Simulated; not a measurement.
# Tungsten t₂g levels, bandwidth and U/W of cubic NaWO₃ from three hopping integrals

## What is wanted

A group modelling transport or optical absorption in NaWO₃ has to decide whether ordinary band theory is a sound start, or whether the repulsion between electrons in the tungsten 5d shell must be treated explicitly. A first guide is the ratio of the screened repulsion $U$ to the width $W$ of the t₂g bands. Sodium gives up one electron, so these bands hold one electron per tungsten.

The system is a model cell: the ideal cubic perovskite (Pm-3m, five atoms), relaxed in the local density approximation (LDA) without spin polarisation. It need not be a phase that can be prepared.

## The model

Each tungsten site carries three orbitals, xy, yz and zx. A Bloch sum of one orbital per site has the energy

$$\varepsilon(\mathbf k)=\varepsilon_0+\sum_{\mathbf R\neq 0}t(\mathbf R)\,e^{i\mathbf k\cdot\mathbf R}.$$

The first approximation is to keep only three kinds of step: to the nearest sites in the plane of the orbital ($t_1$), to the nearest sites perpendicular to it ($t_z$), and along the diagonal of the plane ($t_2$). For xy this gives

$$\varepsilon_{xy}=\varepsilon_0+2t_1(\cos k_xa+\cos k_ya)+2t_z\cos k_za+4t_2\cos k_xa\cos k_ya,$$

and permuting the axes gives yz and zx. The second approximation is to leave out hopping between different t₂g orbitals. It costs nothing at Γ, X, M and R, because those terms contain products of sines that vanish there.

The hopping $t_1$ is an effective one, through the oxygen p orbital between two tungsten sites. Perpendicular to its plane the xy orbital finds no such bridge, so $t_z$ is small and each band is nearly two-dimensional.

| quantity | symbol | value | unit | origin |
| --- | --- | --- | --- | --- |
| on-site level, from the Fermi level | $\varepsilon_0$ | 1.241 | eV | computed [1] |
| hopping of an xy orbital to the next site along x or y (ddπ) | $t_1$ | −0.5301 | eV | computed [1] |
| hopping of an xy orbital to the next site along z (ddδ) | $t_z$ | −0.0134 | eV | computed [1] |
| hopping of an xy orbital along the diagonal of its own plane | $t_2$ | −0.1120 | eV | computed [1] |
| constrained-RPA U of the t₂g shell | $U$ | 3.09 | eV | computed [1] |

[1] Computed: unnamed code, constrained RPA on LDA, plane waves, PAW.

All these values are computed, and they belong to one choice of orbitals and energy window. Energies are counted from the Fermi level.

## The levels

At the four points every cosine is $\pm1$. At Γ all are $+1$, and the three orbitals are degenerate:

$$E_\Gamma=\varepsilon_0+4t_1+2t_z+4t_2$$
$$=1.241+4(-0.5301)+2(-0.0134)+4(-0.1120)=-1.354\ \text{eV}.$$

At X $=(\pi,0,0)/a$ the yz orbital changes only the sign of its perpendicular term:

$$E_X^{yz}=\varepsilon_0+4t_1-2t_z+4t_2$$
$$=1.241+4(-0.5301)-2(-0.0134)+4(-0.1120)=-1.301\ \text{eV}.$$

For xy and zx the two $t_1$ terms cancel:

$$E_X^{xy}=\varepsilon_0+2t_z-4t_2=1.241+2(-0.0134)-4(-0.1120)=1.662\ \text{eV}.$$

At M $=(\pi,\pi,0)/a$ the single level is

$$E_M^{xy}=\varepsilon_0-4t_1+2t_z+4t_2$$
$$=1.241-4(-0.5301)+2(-0.0134)+4(-0.1120)=2.887\ \text{eV}.$$

The other two orbitals at M have $\varepsilon_0-2t_z-4t_2$. This lies $-4t_z$, or about 0.05 eV, above the twofold level at X, hence near 1.7 eV.

At R $=(\pi,\pi,\pi)/a$ the level is again threefold:

$$E_R=\varepsilon_0-4t_1-2t_z+4t_2$$
$$=1.241-4(-0.5301)-2(-0.0134)+4(-0.1120)=2.940\ \text{eV}.$$

## Width and ratio

The energy of each orbital is linear in each cosine separately, so its extremes lie where the cosines are $\pm1$. With the present values these are Γ and R. The diagonal hopping contributes $4t_2$ at both and drops out:

$$W=E_R-E_\Gamma=-8t_1-4t_z=2.940-(-1.354)=4.294\ \text{eV},$$

$$\frac{U}{W}=\frac{3.09}{4.294}=0.720.$$

## Check against the full bands

The reference levels are Kohn–Sham levels solved directly in the same LDA calculation. The hoppings were projected from those same bands, so the comparison measures what the omitted hoppings weigh. It does not test LDA against the material.

| quantity | model | reference value | unit | model less reference |
| --- | --- | --- | --- | --- |
| Γ, against the Kohn-Sham level solved directly | −1.354 | −1.527 (a) | eV | +0.173 |
| X, single level | −1.301 | −1.435 (a) | eV | +0.13 |
| X, twofold level | 1.662 | 1.748 (a) | eV | −0.086 |
| M, single level | 2.887 | 3.130 (a) | eV | −0.24 |
| R | 2.940 | 3.171 (a) | eV | −0.23 |
| width R − Γ | 4.294 | 4.699 (a) | eV | −0.41 (−8.6 %) |

(a) Full calculation, as in [1].

The model makes the band too narrow by 0.41 eV. The larger omitted hoppings of an xy orbital to its own kind, with steps in lattice constants, show where most of this comes from. The run's list also holds a few smaller ones within the plane, which the table leaves out.

hoppings of an xy orbital to its own kind that the model leaves out, as far as the run's list of twelve distinct elements holds them (steps in lattice constants: two in the plane, one along z) (computed: unnamed code, constrained RPA on LDA, plane waves, PAW):

| step | t (eV) |
| --- | --- |
| (2, 0, 0) | 0.0258 |
| (2, 1, 0) | −0.0191 |
| (2, 2, 0) | −0.00970 |
| (3, 0, 0) | −0.00330 |

There are eight steps of type (2, 1, 0). Together they add $8t$ at Γ and $-8t$ at R, and so change the width by $-16t$, about $+0.3$ eV. The four steps of type (3, 0, 0) change it by $-8t$, about $+0.03$ eV. These two classes account for roughly four fifths of the deficit. The rest belongs to steps outside the table; about half of it, roughly 0.04 eV, comes from the steps of type (3, 2, 0).

The (2, 0, 0) and (2, 2, 0) steps add the same amount at all four points, together about $+0.06$ eV. They leave the width alone, but they help to explain why the model misses R by more than Γ.

The nearly flat yz band from Γ to X is a separate weak spot. It rises by about 0.05 eV in the model and, from the reference levels at Γ and X above, by about 0.09 eV in the full calculation. No step in the table can mend this, since all of them lie in the plane of the orbital. Steps such as (1, 0, 1) and (1, 1, 1), whose hoppings are missing from the list, can. Each class has eight equal members and changes this rise by $-16t$, so negative hoppings that add up to two or three meV in size would be enough. Each one must be small, at most about 1.4 meV, because the list holds the largest elements.

## Answer and its doubt

The three-hopping model gives $U/W=0.720$. With the directly computed width of 4.699 eV the ratio falls to about 0.66, and this is the better figure to use. The repulsion is thus comparable with the bandwidth but smaller.

That alone does not decide between a metal and a Mott insulator, which also depends on filling, Hund coupling and orbital degeneracy. One electron spread over three degenerate orbitals has more ways to hop than in a single band, which favours the metal. Sodium-rich cubic tungsten bronzes are indeed metallic. Band theory is therefore a reasonable start here, with correlation as a correction to be checked. The calculation itself cannot reveal a magnetic state, because it was constrained to be non-magnetic.

The model also has no spin–orbit coupling, which for a 5d shell is a few tenths of an eV. It splits the threefold levels at Γ and R about their mean, lowering the bottom of the band and raising the top, so it would reduce $U/W$ somewhat further.

## What would improve it

For the bands, the complete set of hoppings with spin–orbit coupling should replace the three used here. Angle-resolved photoemission on a cubic, sodium-rich crystal would test the occupied part. For the correlation question, a many-body calculation with $U$ and the Hund coupling taken from the same orbitals is needed.

Within the model, $t_1$ controls the width: an error of 5 % in it shifts $W$ by about 5 %, or 0.2 eV, and $U/W$ by about 5 % in the opposite sense. Once the full width is used, $U$ is the limiting input, since it depends on the energy window and on how the screening is divided. The ratio is proportional to $U$, so a doubt of 10 % in $U$, a plausible rough size, moves it by about 0.07.

Wall times in the study that this comes from, which may hold more runs than are used here (LDA, NaWO3, 5 atoms, k-mesh 6×6×6, cutoff 420 eV), all on 4 threads of AMD EPYC 9R45 (Zen 5), shared host:

| run | screening k-mesh | wall time |
| --- | --- | --- |
| cell relaxation | – | 2.2 s |
| SCF and constrained RPA | 4×4×4 | 9.7 s |
